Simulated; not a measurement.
**Decaying states in the gap of Na2Li2SO**

Aim: relax a made-up compound, Na2Li2SO, and see how good a tunnel barrier it would be. It is built by putting O for part of the S in the NaLiS structure of space group P4/nmm, with the volume rescaled by atomic radii. The parent structure comes from the Materials Project.

Program: an electronic-structure code. Level of theory: r2SCAN DFT, plane waves, PAW files, in the first sound run; inputs show where later runs differ. Results are calculated unless marked as measured.

Report form: the programs' logs are mostly left out.

The structure was built from a prototype and need not be the compound's stable phase.

## (1) Starting point

Symmetry: P4mm, No. 99, tetragonal system. Conventional cell: a = 3.915 Å, b = 3.915 Å, c = 6.327 Å, α = 90.00°, β = 90.00°, γ = 90.00°. Nearest to Na lie 1 S at 2.73 Å and 4 O at 2.90 Å. Na has 1 O at 2.73 Å and 4 S at 2.90 Å nearest. Nearest to Li lie 2 O at 2.39 Å and 2 S at 2.39 Å. S has 4 Li at 2.39 Å and 5 Na at 2.73 to 2.90 Å nearest. Nearest to O lie 4 Li at 2.39 Å and 5 Na at 2.73 to 2.90 Å. It derives from NaLiS. O for part of the S in the NaLiS structure of space group P4/nmm. Farther neighbours and most contacts between anions are not listed.

## (2) Cell and atoms at rest

The substituted atoms don't fit the parent's cell, so cell and atoms relax together. A small smearing keeps the run stable in case the gap closes on the way.

input.yaml reads:

```yaml
crystal:
  lattice:
    - [3.9147800086, 0.0, 0.0]
    - [0.0, 3.9147800086, 0.0]
    - [0.0, 0.0, 6.3267614161]
  atoms:
    - { symbol: Na, position: [0.5, 0.0, 0.64855203] }
    - { symbol: Na, position: [0.0, 0.5, 0.35144797] }
    - { symbol: Li, position: [0.5, 0.5, 0.0] }
    - { symbol: Li, position: [0.0, 0.0, 0.0] }
    - { symbol: S, position: [0.5, 0.0, 0.21674588] }
    - { symbol: O, position: [0.0, 0.5, 0.78325412] }
kpoints:
  mp_grid: { grid: [6, 6, 4] }
scf:
  occupations: { method: gaussian, width: 0.03 }
hamiltonian:
  xc: r2scan
output:
  forces: true
  stress: true
relax:
  f_tol: 0.02
  max_steps: 60
  cell: {}
```

Launch:

```console
> dft run input.yaml --threads 2 --pin off --max-ram 4096MiB --backend cpu --events-out ev --progress --plain --runs-dir out
```

Wall time 41 s (2 threads of Arm Neoverse V2, shared host); peak memory 0.52 GiB; 80 s of CPU time.

The steps of the relaxation:

```
step  energy less that of the first step (eV)  largest force component (eV/Å)  pressure (GPa)  volume (Å³)
   1                                   0.0000                          0.9825           -4.88        96.96
   2                                  -0.5363                          0.1405           -3.19        88.58
   3                                  -0.6038                          0.1517            0.54        80.93
   4                                  -0.6106                          0.0506           -0.07        82.18
   5                                  -0.6111                          0.0165           -0.07        82.12
   6                                  -0.6111                          0.0059           -0.01        82.02
  7*                                  -0.6088                          0.0059           -0.01        82.02
```

Relaxation steps marked * repeat the geometry before them on a plane-wave basis chosen anew for their cell, so energy and pressure can jump there.

Forces are held to the 8 operations that the run works with; a distortion that breaks them can't arise in this run.

```
conventional cell, symmetrised  before  after   change
                         a (Å)   3.915  3.711   -5.2 %
                         b (Å)   3.915  3.711   -5.2 %
                         c (Å)   6.327  5.954   -5.9 %
              volume (Å³/atom)   16.16  13.67  -15.4 %
```

The atoms that moved most (Å, as changes of fractional coordinates times the final cell):

```
atom     dx     dy      dz  length
 Na2  0.000  0.000   0.183   0.183
 Li3  0.000  0.000  -0.180   0.180
 Li4  0.000  0.000  -0.180   0.180
  O6  0.000  0.000   0.095   0.095
 Na1  0.000  0.000   0.086   0.086
```

The relaxed structure:

```xyz
6
Lattice="3.7115 0.0000 0.0000 0.0000 3.7115 0.0000 0.0000 0.0000 5.9541" Properties=species:S:1:pos:R:3 pbc="T T T"
Na    1.8557    0.0000    3.9476
Na    0.0000    1.8557    2.2760
Li    1.8557    1.8557   -0.1798
Li    0.0000    0.0000   -0.1798
S     1.8557    0.0000    1.2860
O     0.0000    1.8557    4.7582
```

Numbers from this step:

```
free energy  : -4867.8439 eV
Fermi energy : 5.169 eV
pressure     : -0.006285 GPa
```

The largest force component on a free atom ends at 0.0059 eV/Å.

## (3) Band edges

The energy window and the wavevectors of the next steps follow from the band edges, so these are searched first, off the mesh as well.

input.yaml reads:

```yaml
crystal:
  lattice:
    - [3.711479145, 0.0, 0.0]
    - [0.0, 3.711479145, 0.0]
    - [0.0, 0.0, 5.9541436274]
  atoms:
    - { symbol: Na, position: [0.5, 0.0, 0.6630071391] }
    - { symbol: Na, position: [0.0, 0.5, 0.3822527159] }
    - { symbol: Li, position: [0.5, 0.5, -0.0301903043] }
    - { symbol: Li, position: [0.0, 0.0, -0.0301903043] }
    - { symbol: S, position: [0.5, 0.0, 0.2159879953] }
    - { symbol: O, position: [0.0, 0.5, 0.7991327584] }
kpoints:
  mp_grid: { grid: [6, 6, 4] }
  band_path: { path: [VBM, CBM], npoints: 30 }
scf:
  occupations: { method: fixed }
hamiltonian:
  xc: r2scan
output:
  eigenvalues: true
  write_potential: true
  write_density: true
  volumetric_format: npy
  elf: true
```

The job ended after 25 s (2 threads; peak memory 0.46 GiB; 49 s of CPU time).

This step gave:

```yaml
fermi_energy: 3.620 eV
gap_on_the_k_mesh: 3.097 eV
gap_on_path: 3.096 eV, by band count; negative where bands overlap
direct_gap_on_path: 3.109 eV
edge_places_on_path: 0, 0.4849 1/A along the path
```

Electronic bands along the path, in eV, zero at the Fermi level (highest filled level under fixed occupations); v1 is the highest filled band, c1 the lowest empty one:

```
  point     v4     v3     v2     v1    c1    c2    c3
    VBM  -1.50  -1.04  -0.60   0.00  4.34  6.86  7.16
halfway  -1.19  -0.62  -0.43  -0.01  3.48  6.19  7.46
    CBM  -1.25  -0.50  -0.01  -0.01  3.10  5.68  7.23
```

Electrostatic potential energy in the ac plane at fractional y = 0.000, with atoms of Na and Li and S within 0.2 Å of it. With pseudopotentials it is smooth inside the atoms' cores, unlike the true potential.

Ten even steps from '0' (-38 eV) to '9' (8 eV), each cell a mean:
```
12589999999752
34689999999863
66889999999876
88998888888998
99998765688999
99987510268999
99987200037899
99987100037899
99987400158999
99998765688999
99999888889999
99999999999999
99999999999999
99999877889999
99998532368999
99996211137999
99985123226999
99985123126999
99986211137999
88998643578988
45799888899875
23689999999853
```
Columns run along a (3.7 Å; values clipped at the 3rd and 97th percentile), rows up along c (6.0 Å). Atoms in or near the plane, at fractional coordinates: Na at (0.50, 0.66), Li at (0.00, 0.97), S at (0.50, 0.22).

Valence density in the ac plane at fractional y = 0.000, with atoms of Na and Li and S within 0.2 Å of it. It is the smooth field of the valence electrons, not physical close to the nuclei.

Ten steps, logarithmic in the rise over the least value, from '0' (0 e/Å³) to '9' (18 e/Å³), each cell a mean:
```
86300011100147
65200000000035
32000000000002
00000011000000
00000134310000
00001578741000
00002799862000
00002799962000
00001578741000
00000244310000
00000011100000
00000111100000
00001122211000
00012233321100
00122344432110
00123433443210
00123421343210
00123432343210
00123443443210
11122333332111
43112223221113
76211112111136
```
Columns run along a (3.7 Å), rows up along c (6.0 Å). Atoms in or near the plane, at fractional coordinates: Na at (0.50, 0.66), Li at (0.00, 0.97), S at (0.50, 0.22).

ELF in the ac plane at fractional y = 0.000, with atoms of Na and Li and S within 0.2 Å of it. It is the smooth field of the valence electrons, not physical close to the nuclei.

Values in units of 1e-1, 22 rows by 14 columns, each cell a mean:
```
9.7 8.9 3.0 0.4 2.5 5.1 5.9 5.9 5.7 4.6 1.9 0.5 4.8 9.2
8.8 6.8 1.6 0.2 1.0 2.2 2.8 2.8 2.7 2.0 0.8 0.3 2.8 7.7
2.8 1.4 0.3 0.2 0.4 0.4 0.5 0.5 0.5 0.4 0.3 0.2 0.4 1.8
0.1 0.1 0.2 0.2 0.2 0.4 1.0 1.2 0.8 0.3 0.2 0.2 0.2 0.1
0.3 0.3 0.3 0.2 0.5 2.5 4.5 4.9 4.1 1.9 0.4 0.2 0.3 0.3
0.5 0.4 0.2 0.3 2.3 5.4 5.8 5.4 5.9 4.8 1.5 0.2 0.3 0.4
0.4 0.3 0.2 0.6 3.8 5.9 4.0 2.8 4.7 5.8 2.9 0.2 0.2 0.4
0.4 0.3 0.2 0.7 4.0 5.9 3.8 2.5 4.6 5.9 3.1 0.2 0.2 0.3
0.3 0.2 0.1 0.4 2.6 5.5 5.6 5.3 5.8 4.9 1.8 0.2 0.1 0.2
0.2 0.2 0.2 0.2 0.6 2.5 4.2 4.5 3.8 1.9 0.4 0.2 0.2 0.2
0.3 0.3 0.5 0.5 0.3 0.4 0.7 0.8 0.6 0.3 0.3 0.5 0.5 0.3
0.4 0.8 1.9 3.4 3.6 3.3 3.0 2.9 3.1 3.4 3.7 3.0 1.6 0.6
0.5 1.3 3.6 6.1 7.0 7.4 7.5 7.5 7.5 7.3 6.9 5.4 2.9 1.0
0.6 1.9 5.0 7.4 8.2 8.5 8.6 8.6 8.6 8.4 8.0 6.8 4.2 1.4
0.9 2.6 6.0 8.0 8.5 8.5 8.0 7.7 8.2 8.6 8.5 7.6 5.2 1.9
0.9 3.0 6.5 8.3 8.6 7.7 4.9 3.6 5.8 8.2 8.6 7.9 5.7 2.2
1.0 3.3 6.9 8.4 8.5 6.4 1.4 0.3 2.6 7.3 8.6 8.1 6.1 2.5
1.0 3.2 6.9 8.5 8.5 6.6 1.9 0.6 3.1 7.5 8.6 8.2 6.1 2.4
0.6 2.2 6.1 8.3 8.6 7.9 5.5 4.3 6.2 8.2 8.6 7.9 5.2 1.6
0.4 0.6 2.9 7.2 8.4 8.5 8.1 7.9 8.2 8.5 8.3 6.1 2.0 0.5
4.8 2.4 0.8 4.2 7.5 8.2 8.3 8.3 8.3 8.1 7.1 2.7 0.8 3.0
9.2 7.2 1.7 1.6 5.4 7.4 7.8 7.8 7.7 7.1 4.6 0.8 2.9 8.2
```
Columns run along a (3.7 Å), rows up along c (6.0 Å). Atoms in or near the plane, at fractional coordinates: Na at (0.50, 0.66), Li at (0.00, 0.97), S at (0.50, 0.22).

The searched edges give 3.10 eV, as on the mesh.

## (4) Decaying states in the gap

This step: r2SCAN DFT, plane waves, PAW files; complex bands by layer matching along the plane's normal.

The same crystal is laid in a cell whose first two vectors span the (100) plane (indices of the standard conventional cell, whose axes can be ordered otherwise than in the bulk input). At fixed energy and wavevector in the plane the solver finds all kz, real and complex. A few wavevectors are listed, (0, 0), (0.2865, 0) and (0.5, 0) in units of the plane's reciprocal vectors; the slowest state needn't be among them.

input.yaml reads:

```yaml
crystal:
  lattice:
    - [3.711479145, 0.0, 0.0]
    - [0.0, 5.954143627, 0.0]
    - [0.0, 0.0, 3.711479145]
  atoms:
    - { symbol: Na, position: [0.0, 0.6630071391, 0.5] }
    - { symbol: Na, position: [0.5, 0.3822527159, 0.0] }
    - { symbol: Li, position: [0.5, 0.9698096957, 0.5] }
    - { symbol: Li, position: [0.0, 0.9698096957, 0.0] }
    - { symbol: S, position: [0.0, 0.2159879953, 0.5] }
    - { symbol: O, position: [0.5, 0.7991327584, 0.0] }
kpoints:
  mp_grid: { grid: [6, 4, 6] }
scf:
  occupations: { method: fixed }
hamiltonian:
  xc: r2scan
output:
  eigenvalues: true
  transmission:
    leads: [[0, 0]]
    kpoints: [[0.0, 0.0], [0.2865, 0.0], [0.5, 0.0]]
    e_range: [-1.0, 4.1]
    de: 0.1
```

Run time: 50 s. Hardware: 2 threads; peak memory 0.81 GiB; 98 s of CPU time.

This step gave:

```
level to which the leads are filled                       : 1.548 eV from the Fermi level
decay constant at the filling level, zone centre          : 0.2697 Å⁻¹
decay constant at the filling level, slowest listed point : 0.2697 Å⁻¹
```

K parallel (0, 0); values up to 1.5 1/Å, a degenerate pair printed once or twice; energies at which all values exceed this have no row. Im kz of the slowest decaying states against energy, zero at the highest filled level on the SCF mesh:

```
energy (eV)  decay 1 (Å⁻¹)  decay 2 (Å⁻¹)  decay 3 (Å⁻¹)  decay 4 (Å⁻¹)
      -1.00          0.160           1.08           1.33           1.42
      -0.80          0.185          0.238           1.02           1.31
      -0.60          0.157          0.378          0.948           1.29
      -0.40          0.149          0.437          0.851           1.27
      -0.20          0.296          0.442          0.701           1.25
       0.00         0.0318          0.378           1.23           1.32
       0.20          0.128          0.440          0.601           1.20
       0.40          0.172          0.493          0.699           1.17
       0.60          0.203          0.543          0.756           1.12
       0.80          0.226          0.596          0.795           1.04
       1.00          0.243          0.637          0.746          0.825
       1.20          0.256          0.539          0.847          0.854
       1.40          0.266          0.504          0.865          0.868
       1.70          0.274          0.468          0.875          0.884
       1.90          0.275          0.446          0.875          0.893
       2.10          0.272          0.425          0.873          0.901
       2.30          0.262          0.404          0.870          0.906
       2.50          0.244          0.386          0.865          0.909
       2.70          0.211          0.370          0.858          0.911
       2.90          0.157          0.356          0.851          0.912
       3.10          0.346          0.843          0.912          0.936
       3.30          0.336          0.834          0.880          0.912
       3.50          0.327          0.824          0.862          0.889
       3.70          0.318          0.813          0.848          0.865
       3.90          0.308          0.802          0.836          0.840
       4.10          0.296          0.790          0.814          0.824
```

K parallel (0.2865, 0); values up to 1.5 1/Å, a degenerate pair printed once or twice; energies at which all values exceed this have no row. Im kz of the slowest decaying states against energy, zero at the highest filled level on the SCF mesh:

```
energy (eV)  decay 1 (Å⁻¹)  decay 2 (Å⁻¹)  decay 3 (Å⁻¹)  decay 4 (Å⁻¹)
    -1.0000         0.0772         0.0868          0.409           1.28
    -0.8000          0.172          0.490           1.25              -
    -0.5000          0.199          0.563           1.20              -
    -0.3000          0.369          0.597           1.16              -
     0.0000          0.519          0.634           1.07              -
     0.2000          0.141          0.608          0.652          0.986
     0.5000          0.211          0.674          0.675          0.812
     0.7000          0.242          0.626          0.685          0.859
     1.0000          0.276          0.605          0.699          0.894
     1.2000          0.293          0.598          0.706          0.908
     1.5000          0.314          0.590          0.716          0.920
     1.7000          0.324          0.584          0.722          0.924
     2.0000          0.336          0.574          0.732          0.921
     2.2000          0.342          0.566          0.739          0.916
     2.5000          0.348          0.550          0.728          0.824
     2.7000          0.351          0.537          0.710          0.763
     3.0000          0.352          0.513          0.683          0.713
     3.2000          0.351          0.492          0.664          0.688
     3.5000          0.348          0.452          0.634          0.655
     3.7000          0.343          0.418          0.613          0.633
     4.0000          0.312          0.358          0.580          0.600
```

K parallel (0.5, 0); values up to 1.5 1/Å, a degenerate pair printed once or twice; energies at which all values exceed this have no row. Table of Im kz of the slowest decaying states by energy, zero at the highest filled level on the SCF mesh:

```
energy (eV)  decay 1 (Å⁻¹)  decay 2 (Å⁻¹)  decay 3 (Å⁻¹)  decay 4 (Å⁻¹)
    -1.0000          0.130          0.505          0.959           1.30
    -0.8000          0.383          0.565          0.727           1.27
    -0.5000          0.452          0.623          0.757           1.22
    -0.3000          0.488          0.649          0.838           1.16
     0.0000         0.0271          0.532          0.675          0.762
     0.2000          0.146          0.555          0.686          0.707
     0.5000          0.218          0.582          0.669          0.697
     0.7000          0.250          0.595          0.653          0.701
     1.0000          0.286          0.611          0.634          0.702
     1.2000          0.304          0.619          0.623          0.700
     1.5000          0.326          0.605          0.628          0.694
     1.7000          0.337          0.593          0.632          0.688
     2.0000          0.351          0.574          0.635          0.676
     2.2000          0.358          0.559          0.635          0.666
     2.5000          0.365          0.537          0.634          0.649
     2.7000          0.369          0.520          0.632          0.636
     3.0000          0.372          0.492          0.613          0.626
     3.2000          0.373          0.472          0.595          0.621
     3.5000          0.373          0.438          0.566          0.611
     3.7000          0.371          0.412          0.544          0.603
     4.0000          0.367          0.368          0.506          0.588
```

At the listed wavevectors the last open channel is at +0.00 eV and the next at +3.10 eV on the grid. At +1.50 eV, the grid energy nearest the filling level (the middle of the gap on the SCF mesh), the slowest state at the listed wavevectors decays with κ = 0.270 Å⁻¹, its amplitude falling by e over 3.7 Å. Through 1 nm of this crystal that state's transmission falls by exp(−2 × 0.270 Å⁻¹ × 10 Å) = 0.0045.

## (5) Band edges at another level, cutoff 420 eV

This step: PBEsol DFT, plane waves, PAW files.

The edges again with PBEsol, at the same atoms. Against that run the cutoff is 420 eV against 500.

input.yaml reads:

```yaml
crystal:
  lattice:
    - [3.711479145, 0.0, 0.0]
    - [0.0, 3.711479145, 0.0]
    - [0.0, 0.0, 5.9541436274]
  atoms:
    - { symbol: Na, position: [0.5, 0.0, 0.6630071391] }
    - { symbol: Na, position: [0.0, 0.5, 0.3822527159] }
    - { symbol: Li, position: [0.5, 0.5, -0.0301903043] }
    - { symbol: Li, position: [0.0, 0.0, -0.0301903043] }
    - { symbol: S, position: [0.5, 0.0, 0.2159879953] }
    - { symbol: O, position: [0.0, 0.5, 0.7991327584] }
kpoints:
  mp_grid: { grid: [6, 6, 4] }
  band_path: { path: [VBM, CBM], npoints: 30 }
scf:
  occupations: { method: fixed }
hamiltonian:
  xc: pbesol
output:
  eigenvalues: true
```

It took 11 s on 2 threads; peak memory 0.31 GiB.

Numbers from this step:

| Property | Result |
| --- | --- |
| free energy | -4808.6329 eV |
| Fermi energy | 3.826 eV |
| gap on the k-mesh | 2.396 eV |
| gap on path | 2.394 eV, by band count; negative where bands overlap |
| direct gap on path | 2.405 eV |
| edge places on path | 0, 0.4585 1/A along the path |

The electronic bands at the labelled points (eV, zero at the Fermi level (highest filled level under fixed occupations); v1 is the highest filled band, c1 the lowest empty one):

```
  point     v4     v3     v2     v1    c1    c2    c3    c4
    VBM  -1.48  -1.07  -0.57   0.00  3.55  6.01  6.49  7.82
halfway  -1.21  -0.60  -0.43   0.00  2.76  5.30  6.75  7.97
    CBM  -1.27  -0.50  -0.01  -0.01  2.40  4.83  6.55  8.34
```

The searched edges give 2.39 eV, against 2.40 eV on the mesh.

(Part 1 of 2 ends here.)

[Logs are printed without paths, hosts, clocks, repeated set-up lines and the standing remarks that a program may print on its own settings, such as how far it seeks lower states.]

[Hosts, paths, dates, database ids (printed as entryN), source tags and the programs' standing remarks are cut or masked in the printed files.]
